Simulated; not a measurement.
# Ionisation potential and electron affinity of SiO (puckered monolayer (GeS type)), part 2 of 2

How far do hybrids and GW move each band edge of SiO (puckered monolayer (GeS type)) on an absolute scale?

Density functionals and G0W0, plane waves, PAW, Coulomb interaction cut off across the vacuum. Known limits of the many-body steps: not at the basis limit; coarse mesh for a sheet.

So far. Step 3 (HSE06, 4×6×1 mesh): The gap stands +0.63 eV against PBE. Step 4 (PBE0, 4×6×1 mesh): The gap stands +1.30 eV against PBE.

## (5) G0W0@PBE, 115 bands, 4×6×1 mesh

Now the one-shot GW correction: screening in the RPA, then the self-energy of the levels asked for. This step takes PAW set soft_1 files.

This step: G0W0 on PBE, plane waves, PAW; PAW set soft_1.

input.yaml reads:

```yaml
crystal:
  lattice:
    - [4.5089660309, 0.0, 0.0]
    - [0.0, 2.6859207781, 0.0]
    - [0.0, 0.0, 27.4]
  atoms:
    - { symbol: Si, position: [0.1910117887, 0.0, 0.5381102152] }
    - { symbol: O, position: [0.4089882113, 0.5, 0.510104564] }
    - { symbol: Si, position: [0.6910117887, 0.5, 0.4618897848] }
    - { symbol: O, position: [-0.0910117887, 0.0, 0.489895436] }
  periodic: [true, true, false]
kpoints:
  mp_grid: { grid: [4, 6, 1] }
hamiltonian:
  xc: pbe
  pseudopotentials: { kind: paw, paw: { folder: soft_1 } }
scf:
  occupations: { method: fixed }
gw:
  n_empty_bands: 105
  ecut_chi: 27.0
  qp_bands: [v2, c2]
  qp_kpoints: band_edges
  screening: { model: contour_deformation }
```

The run is started by

```sh
$ dft run input.yaml --threads 4 --pin off --max-ram 17510MiB --backend cpu --events-out ev --progress --plain --runs-dir out
```

Numbers of over 12 decimals in the logs are rounded to 6 here.

The program printed:

```text
[...]
Crystal: 4 atoms, lattice volume = 331.834 Å³
Basis set: ecut = 420 eV, 6533 PW (Γ)
Bands: 14, of which v1, the nominal top of the filled ones, is band 10 counted from 1 (9 counted from 0)
Symmetry: 4 space group operations
[...]
k-points: 12 of 24 (time reversal used)
[...]
8    10     -7.8821   -17.6165     3.3415   -14.0139  0.5777    -8.1497    -8.1432  root ?
[...]
11     9     -5.8414   -15.5766     1.4221   -14.0747  0.6675    -5.9217    -5.9213  root
    11    10     -5.8414   -15.5766     1.4221   -14.0747  0.6675    -5.9217    -5.9213  root
    11    11     -3.4292    -9.5914    -2.6354   -12.9981  0.6738    -2.5859    -2.6578  root
    11    12     -3.4292    -9.5914    -2.6354   -12.9981  0.6738    -2.5859    -2.6578  root
[key lines of the parts left out:]
SCF converged after 8 iterations
Free energy (F): -2406.794218 eV
Fermi energy:    -5.466662 eV
```

Elapsed: 31 s, on 4 threads of Arm Neoverse V1, shared host; peak memory 1 GiB; 2 min of CPU time.

Numbers from this step:

```
bands summed                                 : 115
plane waves in the screening matrix          : 83
G0W0 gap on the mesh                         : 2.421 eV
k of the valence top                         : 0, -0.5, 0
k of the conduction bottom                   : 0, -0.5, 0
starting gap on the mesh                     : 1.455 eV
least direct G0W0 gap on the computed points : 2.421 eV
```

The gap on the mesh goes from 1.46 eV to 2.42 eV, a correction of +0.97 eV. Between the two edge states, bare exchange in place of the xc potential would open the gap by 5.34 eV, and correlation takes back 4.38 eV. The start differs from the 1.41 eV found before because this mesh misses an edge.

## (6) G0W0@PBE, 309 bands, 4×6×1 mesh

Bands and screening cutoff are moved together, since each hides the error of the other.

input.yaml: that of step 5 with these lines changed.

```diff
@@ -19,4 +19,4 @@
 gw:
-  n_empty_bands: 105
-  ecut_chi: 27.0
+  n_empty_bands: 299
+  ecut_chi: 54.0
   qp_bands: [v2, c2]
```

The program printed:

```text
[...]
Crystal: 4 atoms, lattice volume = 331.834 Å³
Basis set: ecut = 420 eV, 6533 PW (Γ)
Bands: 14, of which v1, the nominal top of the filled ones, is band 10 counted from 1 (9 counted from 0)
Symmetry: 4 space group operations
[...]
k-points: 12 of 24 (time reversal used)
[...]
8    10     -7.8821   -17.6165     3.2239   -14.0139  0.5711    -8.2797    -8.2609  root ?
[...]
11     9     -5.8414   -15.5766     1.1900   -14.0747  0.6580    -6.1612    -6.1534  root
    11    10     -5.8414   -15.5766     1.1900   -14.0747  0.6580    -6.1612    -6.1534  root
    11    11     -3.4292    -9.5914    -2.8273   -12.9981  0.6655    -2.8157    -2.8497  root
    11    12     -3.4292    -9.5914    -2.8273   -12.9981  0.6655    -2.8157    -2.8497  root
[key lines of the parts left out:]
SCF converged after 8 iterations
Free energy (F): -2406.794218 eV
Fermi energy:    -5.466662 eV
```

Wall time 2.4 min (4 threads); peak memory 2.4 GiB.

This step gave:

| Item | Value |
| --- | --- |
| bands summed | 309 |
| plane waves in the screening matrix | 319 |
| G0W0 gap on the mesh | 2.501 eV |
| k of the valence top | 0, -0.5, 0 |
| k of the conduction bottom | 0, -0.5, 0 |
| starting gap on the mesh | 1.455 eV |
| least direct G0W0 gap on the computed points | 2.501 eV |

Against the run with 4×6×1 mesh, 105 empty bands, screening to 27 eV, PAW set soft_1 files, the gap moves by +0.08 eV.

## (7) G0W0@PBE, 653 bands, 4×6×1 mesh

input.yaml: that of step 6 with these lines changed.

```diff
@@ -18,5 +18,6 @@
   occupations: { method: fixed }
+  convergence: { dr2_threshold: 1.0e-10 }
 gw:
-  n_empty_bands: 299
-  ecut_chi: 54.0
+  n_empty_bands: 643
+  ecut_chi: 90.0
   qp_bands: [v2, c2]
```

The program printed:

```text
[...]
Crystal: 4 atoms, lattice volume = 331.834 Å³
Basis set: ecut = 420 eV, 6533 PW (Γ)
Bands: 14, of which v1, the nominal top of the filled ones, is band 10 counted from 1 (9 counted from 0)
Symmetry: 4 space group operations
[...]
k-points: 12 of 24 (time reversal used)
[...]
8    10     -7.8821   -17.6165     3.1170   -14.0139  0.5708    -8.4101    -8.3677  root ?
[...]
11     9     -5.8414   -15.5767     1.0341   -14.0747  0.6550    -6.3281    -6.3093  root
    11    10     -5.8414   -15.5767     1.0341   -14.0747  0.6550    -6.3281    -6.3093  root
    11    11     -3.4291    -9.5914    -2.9713   -12.9981  0.6628    -2.9768    -2.9937  root
    11    12     -3.4291    -9.5914    -2.9713   -12.9981  0.6628    -2.9768    -2.9937  root
[key lines of the parts left out:]
SCF converged after 10 iterations
Free energy (F): -2406.794218 eV
Fermi energy:    -5.466654 eV
```

Run time: 11 min. Hardware: 4 threads; peak memory 6.4 GiB; 43 min of CPU time.

Numbers from this step:

```yaml
bands_summed: 653
plane_waves_in_the_screening_matrix: 617
g0w0_gap_on_the_mesh: 2.549 eV
k_of_the_valence_top: 0, -0.5, 0
k_of_the_conduction_bottom: 0, -0.5, 0
starting_gap_on_the_mesh: 1.455 eV
least_direct_g0w0_gap_on_the_computed_points: 2.549 eV
```

Against the run with 4×6×1 mesh, 299 empty bands, screening to 54 eV, PAW set soft_1 files, the gap moves by +0.05 eV.

## (8) Edges on one scale

Energies in eV below the vacuum level of the top face. Times are wall times on 4 threads of Arm Neoverse V1, shared host, good to a factor of about two.

```tsv
level	mesh	ionisation potential	electron affinity	difference	time
PBE	4×8×1	5.42	4.01	1.41	5.7 s
HSE06	4×6×1	5.87	3.83	2.04	1.7 min
PBE0	4×6×1	6.22	3.51	2.71	98 s
G0W0@PBE, 115 bands	4×6×1	5.61	3.19	2.42	31 s
G0W0@PBE, 309 bands	4×6×1	5.87	3.37	2.50	2.4 min
G0W0@PBE, 653 bands	4×6×1	6.04	3.49	2.55	11 min
```

## (9) Results

```
PBE                                           : IP 5.42 eV, EA 4.01 eV
HSE06                                         : IP 5.87 eV, EA 3.83 eV
PBE0                                          : IP 6.22 eV, EA 3.51 eV
G0W0@PBE, 653 bands (short of the band limit) : IP 6.04 eV, EA 3.49 eV
estimated G0W0 limit                          : IP 6.20 eV, EA 3.60 eV
known limits                                  : not at the basis limit; coarse mesh for a sheet
```

From 115 to 653 bands the ionisation potential grows by +0.43 eV while the gap changes by +0.13 eV. A line in one over the bands estimates limits of 6.20 eV and 3.60 eV; the pair below gives 6.02 eV for the first, so the estimate is still climbing and is likely low. The 4×6×1 mesh misses a band edge: over a band path and the mesh of a run apart the PBE gap is 1.41 eV, so the G0W0 gap over the zone may lie about 0.05 eV below its value on the mesh. Absolute G0W0 levels, the valence edge above all, usually converge more slowly with bands than the gap, and all values hold for this one mesh. The mesh in the plane is coarse for a sheet; gap and any exciton binding can still move on denser ones.

[Paths, hosts, dates, memory and timing lines, banners, echoed tables and standing remarks are left out of the program output.]

[Logs are printed without paths, hosts, clocks, repeated set-up lines and the standing remarks that a program may print on its own settings, such as how far it seeks lower states.]

[Runs of the session that timed out or met a known fault of the program may be left out.]

[Cells called generated may have been cut or substituted from an entry of the Crystallography Open Database or the Materials Project.]

[Hosts, paths, dates, database ids (printed as entryN), source tags and the programs' standing remarks are cut or masked in the printed files.]
